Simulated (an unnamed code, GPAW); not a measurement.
# A C5 chain between two Nb chains: relaxation, then transmission at several levels, part 2 of 3

Wanted: T(E) of a C5 chain between two Nb chains at a relaxed geometry in two programs, beside the unrelaxed structure.

GPAW 26.7.0 and the unnamed code; unnamed-code plane waves; relaxation of the junction with the lead ends held (the session's first sound run).

So far. Step 2 (Relaxation): The relaxation lowered the energy of the cell by 5.40 eV.

### Step 3. Plane waves, PBE

Plane waves give the reference curve, free of the bias of atom-centred orbitals.

This step: unnamed-code plane waves; Landauer transmission by layers, zero bias (unnamed code).

input.yaml

```yaml
crystal:
  lattice:
    - [9.0, 0.0, 0.0]
    - [0.0, 9.0, 0.0]
    - [0.0, 0.0, 43.849]
  atoms:
    - { symbol: Nb, position: [0.5, 0.5, 0.0267965062] }
    - { symbol: Nb, position: [0.5, 0.5, 0.0803895186] }
    - { symbol: Nb, position: [0.5, 0.5, 0.133982531] }
    - { symbol: Nb, position: [0.5, 0.5, 0.1875755433] }
    - { symbol: Nb, position: [0.5, 0.5, 0.2411685557] }
    - { symbol: Nb, position: [0.5, 0.5, 0.2947615681] }
    - { symbol: Nb, position: [0.5005672823, 0.4999250385, 0.3964716316] }
    - { symbol: Nb, position: [0.5006881983, 0.4998365247, 0.4422649024] }
    - { symbol: C, position: [0.5005784593, 0.4998580609, 0.4925829259] }
    - { symbol: C, position: [0.5002363541, 0.4998775396, 0.5212601492] }
    - { symbol: C, position: [0.4995966537, 0.499892758, 0.5518796612] }
    - { symbol: C, position: [0.4985918551, 0.4999459859, 0.5806217986] }
    - { symbol: C, position: [0.4961414512, 0.5000489521, 0.6114209719] }
    - { symbol: Nb, position: [0.4905568716, 0.3731012628, 0.6511412295] }
    - { symbol: Nb, position: [0.4922526786, 0.6271196795, 0.6511260135] }
    - { symbol: Nb, position: [0.5, 0.5, 0.7052384319] }
    - { symbol: Nb, position: [0.5, 0.5, 0.7588314443] }
    - { symbol: Nb, position: [0.5, 0.5, 0.8124244567] }
    - { symbol: Nb, position: [0.5, 0.5, 0.866017469] }
    - { symbol: Nb, position: [0.5, 0.5, 0.9196104814] }
    - { symbol: Nb, position: [0.5, 0.5, 0.9732034938] }
kpoints:
  mp_grid: { grid: [1, 1, 2] }
hamiltonian:
  xc: pbe
scf:
  occupations: { method: fermi_dirac, width: 0.1 }
output:
  transmission:
    leads: [[0, 1]]
    e_range: [-2, 2]
    de: 0.025
    kmesh: [1, 1]
    reduced_basis: true
  write_potential: true
  write_density: true
  volumetric_format: npy
```

The run is started by

```
dft run input.yaml --threads 4 --pin off --max-ram 8192MiB --backend cpu --events-out ev --progress --plain --runs-dir out
```

Numbers of over 12 decimals in the logs are rounded to 6 here.

Output:

```text
[...]
Crystal: 21 atoms, lattice volume = 3551.769 Å³
Basis set: ecut = 420 eV, 69343 PW (Γ)
Bands: 137, of which v1, the nominal top of the filled ones, is band 114 counted from 1 (113 counted from 0)
Symmetry: 1 space group operations
[...]
k-points: 2
[...]
SCF iter   1: F=—  HF=-74022.049275 eV  |F-HF|=—  |Δ(HF+E_count)|=         —  Δρ=1.69e-2  dr2=2.30e2  ethr=1.77e-3  ⟨swp⟩=10.0  Hψ=1345  notcnv=0
[...]
SCF iter  17: F=-74018.600195 eV  HF=-74018.600195 eV  |F-HF|=3.20e-8  |Δ(HF+E_count)|=   9.14e-8  Δρ=6.30e-7  dr2=4.93e-8  ethr=4.39e-11  ⟨swp⟩=33.5  Hψ=1349  notcnv=0
SCF 1 converged in 17 iterations: F = -74018.600195 eV  dr2 = 4.93e-8
[...]
transmission: 55 of 330 steps passed
transmission: 110 of 330 steps passed
[...]
transmission: 330 of 330 steps passed
WARN: The output density's exchange-correlation potential varies sharply where the density is thin. Do not read a vacuum level from v_tot or v_xc, or from such a field of the output density. On a cell that repeats whose density bears no net charge and no dipole along the vacuum's axis use v_es (v_loc + v_h of the components); under efield.dipole_correction with no amplitude use v_es + v_field, which holds any externa [...]
SCF converged after 17 iterations
Free energy (F): -74018.600195 eV
[...]
Internal energy: -74017.059432 eV  (E = F + TS)
E sigma→0 (E₀):  -74017.829813 eV
Entropy (-TS):   -1.540763 eV (-73.370 meV/atom)
Fermi energy:    -2.130788 eV
[...]
--- Band table (eV) ---
  k-point 0: bands = [... 110 lower, -2.2583, -2.2004, -2.1927, -2.1826, -2.1435, -2.0841, -2.0225, -2.0021, ... 19 higher]
  k-point 1: bands = [... 110 lower, -2.2585, -2.2004, -2.1927, -2.1826, -2.1412, -2.0824, -2.0212, -1.9947, ... 19 higher]
--- Transmission ---
  basis      : 717 plane waves across, 55 finite elements along
  points     : 1, standing for a mesh of 1 x 1
  filling    : by the input's occupations and mesh, since the crystals that have channels conduct as metals do. If one of these is a semiconductor, that mesh has misplaced its level
  energies   : 161 from -2.000000 to 2.000000 eV about the Fermi level, 0.025000 eV apart; the leads are filled to 0.000000 eV, and channels, transmission and decay are at 0.000000 eV
  crystal 0  : Nb1, at the sites [0, 1], period 2.3500 Å, over 28.20 Å; its Hamiltonian steps by up to 26.4 meV: too much for a lead, lay more layers or, if its atoms are ordered, name the step of that order
    offset         : up to 0.0000 Å between an atom of the period and one for which it stands
    filled         : 35.3 meV over the level at which it is neutral
    channels       : 6.000000e0 a spin
    conductance    : 5.7311e14 S/m² at 300 K; may be off by some 0.0 % by where its bands' edges are placed, 0.2 % from the distance to neutral
  junction   : crystal 0 to crystal 0, 0.70 to 42.20 Å
    transmission   : 1.251575e-3 a spin
    error estimate : 3.818641e-7 a spin from the reduction of the transverse basis, at the most 1.091821e-3 at -1.150000 eV
    conductance    : 1.2070e11 S/m² at 300 K (1.2063e11 on every other energy)
    error estimate : 0.1 % from the energy spacing and 7.5 % from band edges of the leads and from resonances (wavevectors taken as independent; lower de), 0.2 % from the reduction of the transverse basis, 3.6 % from the steps of its leads' Hamiltonians or their offsets (lay more layers), 2.0 % from the distance to neutral
    resistance     : 8.2834e0 Ω µm² beyond half of each lead's own
```

The job ended after 10 min (4 threads of Arm Neoverse N1, shared host; peak memory 5 GiB).

This step gave:

```
free energy                                             : -74018.6002 eV
lead level                                              : 0 eV from the Fermi level
transmission at the Fermi level (one spin)              : 0.001252
open channels of the lead at the Fermi level (one spin) : 6
step of the potential along the lead                    : 26.4 meV
offset of the lead                                      : 0 Å
filling of the lead less its bulk value, in size        : 35.3 meV
conductance                                             : 0.001262 G₀
```

One spin. The transmission, zone mean by energy, zero at the Fermi level:

energy (eV), transmission, zone mean and a bar:
```
   -2.000      0.002 #
   -1.925      0.081 ######################
   -1.900      0.046 #############
   -1.800      0.007 ##
   -1.700      0.003 #
   -1.600      0.002 #
   -1.500      0.002 #
   -1.400      0.003 #
   -1.300      0.006 ##
   -1.200      0.011 ###
   -1.150      0.108 ##############################
   -1.100      0.008 ##
   -1.000      0.005 #
   -0.900      0.005 #
   -0.800      0.004 #
   -0.700      0.003 #
   -0.600      0.002 #
   -0.500      0.002 
   -0.400      0.002 
   -0.300      0.001 
   -0.200      0.001 
   -0.100      0.001 
    0.000      0.001 
    0.100      0.001 
    0.200      0.001 
    0.300      0.001 
    0.400      0.001 
    0.500      0.002 
    0.600      0.002 #
    0.700      0.004 #
    0.800      0.007 ##
    0.900      0.008 ##
    1.000      0.006 ##
    1.100      0.002 
    1.200      0.002 
    1.300      0.003 #
    1.400      0.006 ##
    1.500      0.007 ##
    1.600      0.001 
    1.700      0.000 
    1.800      0.000 
    1.900      0.000 
    2.000      0.000
```

One spin. Open channels, zone mean against energy, zero at the Fermi level:

```csv
energy (eV),"open channels, zone mean"
-2.000,3
-1.900,3
-1.800,3
-1.700,3
-1.600,3
-1.500,3
-1.400,4
-1.300,4
-1.200,4
-1.100,4
-1.000,4
-0.900,4
-0.800,4
-0.700,4
-0.600,4
-0.500,4
-0.400,5
-0.300,6
-0.200,6
-0.100,6
0.000,6
0.100,6
0.200,6
0.300,6
0.400,6
0.500,6
0.600,6
0.700,6
0.800,6
0.900,6
1.000,6
1.100,6
1.200,6
1.300,6
1.400,6
1.500,6
1.600,6
1.700,6
1.800,4
1.900,4
2.000,2
```

Crystal 0, spin -, k parallel (0, 0); distinct values, listed up to 1.5 1/Å. The Im kz of the slowest decaying states by energy, zero at the Fermi level:

```csv
energy (eV),decay 1 (Å⁻¹),decay 2 (Å⁻¹),decay 3 (Å⁻¹),decay 4 (Å⁻¹)
-2.0000,0.405,0.769,0.773,1.12
-1.7500,0.304,0.711,0.715,1.09
-1.5000,0.142,0.645,0.649,1.05
-1.2500,0.570,0.575,1.02,1.02
-1.0000,0.482,0.487,0.987,0.988
-0.7500,0.370,0.376,0.951,0.952
-0.5000,0.196,0.207,0.914,0.915
-0.2500,0.875,0.876,1.02,1.15
0.0000,0.834,0.834,0.991,1.12
0.2500,0.789,0.790,0.957,1.09
0.5000,0.742,0.743,0.921,1.06
0.7500,0.690,0.691,0.885,1.02
1.0000,0.632,0.633,0.846,0.990
1.2500,0.564,0.566,0.806,0.955
1.5000,0.477,0.479,0.764,0.918
1.7500,0.312,0.320,0.719,0.880
2.0000,0.144,0.146,0.278,0.278
```

Crystal 0, spin -, k parallel (0, 0). Table of Re kz of states that move upwards by energy, zero at the Fermi level:

```csv
energy (eV),channel 1 (Å⁻¹),channel 2 (Å⁻¹),channel 3 (Å⁻¹),channel 4 (Å⁻¹),channel 5 (Å⁻¹),channel 6 (Å⁻¹)
-2.000,-1.02,-1.02,0.304,-,-,-
-1.800,-0.967,-0.966,0.330,-,-,-
-1.600,-0.920,-0.920,0.354,-,-,-
-1.400,-0.877,-0.877,0.0940,0.376,-,-
-1.200,-0.837,-0.837,0.259,0.398,-,-
-1.000,-0.800,-0.799,0.354,0.419,-,-
-0.800,-0.764,-0.763,0.429,0.439,-,-
-0.600,-0.729,-0.728,0.458,0.494,-,-
-0.400,-0.694,-0.694,0.0446,0.477,0.551,-
-0.200,-0.661,-0.661,0.284,0.291,0.496,0.603
0.000,-0.628,-0.627,0.408,0.413,0.514,0.651
0.200,-0.594,-0.594,0.506,0.510,0.532,0.696
0.400,-0.560,-0.560,0.550,0.592,0.594,0.739
0.600,-0.526,-0.525,0.567,0.670,0.672,0.780
0.800,-0.489,-0.489,0.584,0.745,0.747,0.819
1.000,-0.450,-0.449,0.601,0.818,0.820,0.858
1.200,-0.405,-0.404,0.618,0.893,0.894,0.895
1.400,-0.350,-0.349,0.635,0.931,0.971,0.973
1.600,-0.269,-0.266,0.651,0.967,1.06,1.06
1.800,0.668,1.00,1.18,1.18,-,-
2.000,0.684,1.04,-,-,-,-
```

The electrostatic potential energy of an electron (with the applied field's), less the Fermi level, planar mean oscillates, so the rows of the table below give means over windows of 2 Å about each position, cut where the curve ends. Its first 14 maxima inside the range that stand out by 2 % of the span (Å: eV): 2.3: 3.67, 4.7: 3.62, 7.0: 3.67, 9.4: 3.58, 11.7: 3.72, 15.1: 3.92, 18.4: 3.44, 20.9: 4.20, 22.2: 4.30, 23.5: 4.21, 24.8: 4.06, 26.2: 3.79, 27.3: 2.91, 30.0: 3.01. Its first 14 minima: 1.2: 1.50, 3.5: 1.48, 5.8: 1.49, 8.2: 1.49, 10.5: 1.50, 13.0: 1.31, 17.4: 1.41, 19.4: 1.55, 21.6: 3.57, 22.9: 3.60, 24.3: 3.47, 25.4: 3.28, 26.9: 2.78, 28.5: -1.37.

The electrostatic potential energy of an electron (with the applied field's), less the Fermi level, planar mean by z; means over each step:

```csv
z (Å),"electrostatic potential energy of an electron (with the applied field's), less the Fermi level, planar mean (eV)"
0,2.79
2,2.74
4,2.55
6,2.46
8,2.48
10,2.58
12,2.76
14,3.03
16,3.38
18,2.43
20,2.83
22,3.88
24,3.85
26,3.39
28,0.784
30,2.08
32,2.74
34,2.62
36,2.51
38,2.44
40,2.49
42,2.66
```

The valence density, planar mean oscillates, so the rows of the table below give means over windows of 2.34 Å about each position, cut where the curve ends. Its first 14 maxima inside the range that stand out by 2 % of the span (Å: e/Å³): 1.2: 0.118, 3.5: 0.118, 5.8: 0.118, 8.2: 0.117, 10.5: 0.118, 12.9: 0.117, 17.4: 0.118, 19.4: 0.117, 22.5: 0.0425, 24.6: 0.0412, 28.5: 0.246, 30.8: 0.120, 33.3: 0.117, 35.7: 0.118. Its first 14 minima: 2.3: 0.0272, 4.7: 0.0268, 7.0: 0.0274, 9.4: 0.0265, 11.7: 0.0293, 15.3: 0.00364, 18.4: 0.0421, 20.5: 0.0169, 23.5: 0.0342, 26.2: 0.0353, 29.8: 0.0343, 32.2: 0.0269, 34.5: 0.0272, 36.8: 0.0272.

Valence density, planar mean against z; means over each step:

z (Å), valence density, planar mean (e/Å³) and a bar:
```
     1.17      0.068 ################
     3.51      0.068 ################
     5.85      0.068 ################
     8.19      0.069 ################
    10.53      0.069 ################
    12.87      0.066 ################
    15.21      0.006 
    17.55      0.072 #################
    19.89      0.064 ###############
    22.23      0.039 ########
    24.57      0.038 ########
    26.91      0.052 ############
    29.25      0.123 ##############################
    31.59      0.069 ################
    33.93      0.068 ################
    36.27      0.068 ################
    38.61      0.068 ################
    40.95      0.068 ################
    43.29      0.083 ####################
```

The largest of the program's own error estimates on the conductance is 7.5 %. T at the Fermi level is 0.00125; the potential still steps by 26.4 meV from one lead period to the next, more than the program accepts for a lead, so the cell is too short for a firm reference, and the program's own error estimates apply.

### Step 4. GPAW, dzp

The script solves lead and junction separately, takes H and S in the orbital basis, and joins semi-infinite leads through their self-energies; the dzp basis is the working standard.

This step: GPAW LCAO, PAW setups; Landauer transmission from Green's functions with principal layers (ASE), zero bias (GPAW 26.7.0).

run.py

```python
import json
import numpy as np
from ase import Atoms
from ase.transport.calculators import TransportCalculator
from gpaw import GPAW, FermiDirac
from gpaw.lcao.tools import get_lcao_hamiltonian
from scipy.linalg import eigh

# The junction with lead layers at both ends, along the third cell vector
device = Atoms(
    ['Nb', 'Nb', 'Nb', 'Nb', 'Nb', 'Nb', 'Nb', 'Nb', 'C', 'C', 'C', 'C', 'C', 'Nb', 'Nb', 'Nb', 'Nb', 'Nb', 'Nb', 'Nb', 'Nb'],
    positions=[
        [4.50000, 4.50000, 1.17500],
        [4.50000, 4.50000, 3.52500],
        [4.50000, 4.50000, 5.87500],
        [4.50000, 4.50000, 8.22500],
        [4.50000, 4.50000, 10.57500],
        [4.50000, 4.50000, 12.92500],
        [4.50511, 4.49933, 17.38488],
        [4.50619, 4.49853, 19.39287],
        [4.50521, 4.49872, 21.59927],
        [4.50213, 4.49890, 22.85674],
        [4.49637, 4.49903, 24.19937],
        [4.48733, 4.49951, 25.45969],
        [4.46527, 4.50044, 26.81020],
        [4.41501, 3.35791, 28.55189],
        [4.43027, 5.64408, 28.55122],
        [4.50000, 4.50000, 30.92400],
        [4.50000, 4.50000, 33.27400],
        [4.50000, 4.50000, 35.62400],
        [4.50000, 4.50000, 37.97400],
        [4.50000, 4.50000, 40.32400],
        [4.50000, 4.50000, 42.67400]],
    cell=[[9.0, 0.0, 0.0], [0.0, 9.0, 0.0], [0.0, 0.0, 43.849]],
    pbc=True)

# One principal layer of the lead: the first 5 atoms of the device
lead = Atoms(
    ['Nb', 'Nb', 'Nb', 'Nb', 'Nb'],
    positions=[
        [4.50000, 4.50000, 1.17500],
        [4.50000, 4.50000, 3.52500],
        [4.50000, 4.50000, 5.87500],
        [4.50000, 4.50000, 8.22500],
        [4.50000, 4.50000, 10.57500]],
    cell=[[9.0, 0.0, 0.0], [0.0, 9.0, 0.0], [0.0, 0.0, 11.75]],
    pbc=True)

settings = dict(mode='lcao', basis='dzp', xc='PBE', h=0.2,
                occupations=FermiDirac(0.1), maxiter=250,
                mixer=dict(beta=0.1, nmaxold=8, weight=100.0),
                convergence=dict(density=0.0001))
energies = np.arange(-2, 2 + 1e-9, 0.025)
eta = 0.0001
n1, n2 = 1, 1
# k and -k transmit alike, so half of the mesh across the current serves
mesh = [(i, j) for i in range(n1) for j in range(n2) if (i, j) <= (-i % n1, -j % n2)]
weights = np.array([1 if (i, j) == (-i % n1, -j % n2) else 2 for i, j in mesh]) / (n1 * n2)

# [... helper functions left out ...]
fermi_lead = ground_state(lead, (1, 1, 10), 'lead.txt')
fermi_device = ground_state(device, (1, 1, 2), 'device.txt')
# [... loop over the mesh left out, but for ...]
        # Shift the lead onto the potential of the device's first layer
        shift = ((H[:, 0, 0] - H0[:, 0, 0]) / S0[0, 0]).real.mean()
# [...]
kT = 8.617333e-5 * 300
bias = [0.1, 0.2, 0.5, 1.0, 1.5, 2.0]
# [... integrals and printing left out ...]
```

The run is started by

```
OMP_NUM_THREADS=1 OPENBLAS_NUM_THREADS=1 python run.py
```

Output:

```text
basis functions: device 529, principal layer 145
Fermi level: lead -2.3976 eV, device -2.4987 eV; lead shifted by -0.0360 eV
largest coupling past the next layer 3.08e-07 eV, largest misfit of the first layer 0.233 eV
  E-E_F (eV)   T (one spin)  [channel counts left out]
    -2.000    2.8824e-02
    -1.975    1.2993e-02
    -1.950    6.8680e-03
    -1.925    4.3761e-03
    -1.900    3.1563e-03
    -1.875    2.4734e-03
    -1.850    2.0547e-03
    -1.825    1.7819e-03
    -1.800    1.5973e-03
    -1.775    1.4702e-03
    -1.750    1.3832e-03
    -1.725    1.3258e-03
    -1.700    1.2922e-03
    -1.675    1.2786e-03
    -1.650    1.2834e-03
    -1.625    1.3063e-03
[...]
1.825    1.0924e-04
     1.850    1.1713e-04
     1.875    1.2113e-04
     1.900    1.2387e-04
     1.925    1.2615e-04
     1.950    1.2816e-04
     1.975    1.3001e-04
     2.000    1.3208e-04
conductance at 300 K: 0.0010793 G0 a cell; thermopower 0.7361 uV/K
current from the zero-bias T(E) at 0.1 V: 0.0083695 uA
current from the zero-bias T(E) at 0.2 V: 0.016779 uA
current from the zero-bias T(E) at 0.5 V: 0.04271 uA
current from the zero-bias T(E) at 1.0 V: 0.092714 uA
current from the zero-bias T(E) at 1.5 V: 0.18536 uA
current from the zero-bias T(E) at 2.0 V: 0.37169 uA
```

This step gave:

| Property | Result |
| --- | --- |
| conductance | 0.001079 G₀ |
| largest coupling past the next principal layer | 3.08e-7 eV |
| largest misfit of the first principal layer | 0.2330 eV |
| shift that aligns the lead | -0.03598 eV |
| basis functions of the junction | 529 |
| basis functions of a principal layer | 145 |
| transmission at the Fermi level (one spin) | 0.001077 |

One spin. The transmission, zone mean by energy, zero at the Fermi level:

```csv
energy (eV),"transmission, zone mean"
-2.000,0.0288
-1.900,0.00316
-1.800,0.00160
-1.700,0.00129
-1.600,0.00135
-1.500,0.00178
-1.400,0.00283
-1.300,0.00571
-1.200,0.00780
-1.100,0.00493
-1.000,0.00398
-0.900,0.00358
-0.800,0.00289
-0.700,0.00219
-0.600,0.00171
-0.500,0.00139
-0.400,0.00122
-0.300,0.00120
-0.200,0.00113
-0.100,0.00110
0.000,0.00108
0.100,0.00108
0.200,0.00112
0.300,0.00119
0.400,0.00133
0.500,0.00162
0.600,0.00222
0.700,0.00374
0.800,0.00686
0.850,0.00756
0.900,0.00673
1.000,0.00561
1.100,0.00140
1.200,0.00124
1.300,0.00204
1.400,0.00504
1.450,0.00778
1.500,0.00506
1.600,6.0e-4
1.700,1.1e-4
1.800,1.1e-4
1.900,1.2e-4
2.000,1.3e-4
```

Not self-consistent under bias; the bias window is split evenly. Current through one cell, from the zero-bias transmission against bias:

```csv
bias (V),"current through one cell, from the zero-bias transmission (nA)"
0.100,8.37
0.200,16.8
0.500,42.7
1.000,92.7
1.500,185
2.000,372
```

The transmission of the three most open eigenchannels by energy, zero at the Fermi level:

```csv
energy (eV),channel 1,channel 2,channel 3
-2.000,0.0261,0.00270,5.5e-7
-1.800,0.00124,3.6e-4,5.8e-7
-1.600,7.9e-4,5.6e-4,6.0e-7
-1.400,0.00197,8.6e-4,9.7e-7
-1.200,0.00609,0.00139,3.1e-4
-1.000,0.00262,0.00133,2.6e-5
-0.800,0.00242,4.4e-4,2.9e-5
-0.600,0.00143,2.5e-4,3.2e-5
-0.400,9.4e-4,1.9e-4,8.9e-5
-0.200,7.5e-4,2.2e-4,1.6e-4
0.000,6.1e-4,2.6e-4,2.0e-4
0.200,5.3e-4,3.4e-4,2.4e-4
0.400,5.7e-4,5.2e-4,2.5e-4
0.600,0.00140,6.2e-4,2.1e-4
0.800,0.00571,1.0e-3,1.6e-4
1.000,0.00315,0.00234,1.2e-4
1.200,7.2e-4,4.2e-4,1.0e-4
1.400,0.00465,2.9e-4,1.0e-4
1.600,4.6e-4,1.0e-4,4.4e-5
1.800,1.1e-4,1.1e-7,1.2e-11
2.000,1.3e-4,6.8e-8,5.2e-12
```

At the Fermi level T is 0.00108 against 0.00125 in plane waves. Couplings past the next layer reach 3.1e-7 eV, small enough to drop; the matrix elements of the cell's first layer differ from the bulk lead's by up to 0.23 eV. That layer keeps its own values in the calculation, and only beyond it is the lead taken as perfect. The Fermi levels of lead and junction count from different zeros of potential, one for each periodic cell; with both set to zero, the small remaining shift is what aligns them. By hand: G = 0.001079 × 77.48 μS = 0.0836 μS, a resistance of 11957 kΩ; at 0.1 V a linear junction would pass 0.00836 μA, and the integral over the bias window gives 0.00837 μA.

### Step 5. GPAW, szp: basis = "szp(dzp)"

One radial function a shell plus polarisation makes the matrices smaller; the question is what that costs.

Edit run.py of step 4 so:

```diff
@@ -48,3 +48,3 @@
 
-settings = dict(mode='lcao', basis='dzp', xc='PBE', h=0.2,
+settings = dict(mode='lcao', basis='szp(dzp)', xc='PBE', h=0.2,
                 occupations=FermiDirac(0.1), maxiter=250,
```

Output:

```text
basis functions: device 301, principal layer 80
Fermi level: lead -2.5972 eV, device -2.8809 eV; lead shifted by -0.0280 eV
largest coupling past the next layer 3.00e-07 eV, largest misfit of the first layer 0.237 eV
  E-E_F (eV)   T (one spin)  [channel counts left out]
    -2.000    4.8903e-02
    -1.975    2.0536e-02
    -1.950    1.1332e-02
[...]
1.975    1.1684e-04
     2.000    1.1965e-04
conductance at 300 K: 0.00118 G0 a cell; thermopower 3.778 uV/K
current from the zero-bias T(E) at 0.1 V: 0.0092232 uA
current from the zero-bias T(E) at 0.2 V: 0.018678 uA
current from the zero-bias T(E) at 0.5 V: 0.047174 uA
current from the zero-bias T(E) at 1.0 V: 0.10409 uA
current from the zero-bias T(E) at 1.5 V: 0.21444 uA
current from the zero-bias T(E) at 2.0 V: 0.41704 uA
```

This step gave:

```yaml
conductance: 0.001180 G₀
largest_coupling_past_the_next_principal_layer: 3.00e-7 eV
largest_misfit_of_the_first_principal_layer: 0.2366 eV
shift_that_aligns_the_lead: -0.02800 eV
basis_functions_of_the_junction: 301
basis_functions_of_a_principal_layer: 80
transmission_at_the_fermi_level_one_spin: 0.001151
```

The conductance, 0.00118 G₀, lies 9.3 % above that of the dzp run.

(Continued in part 3 of 3.)

[Logs are printed without paths, hosts, clocks, repeated set-up lines and the standing remarks that a program may print on its own settings, such as how far it seeks lower states.]

[Hosts, paths, dates, database ids (printed as entryN), source tags and the programs' standing remarks are cut or masked in the printed files.]
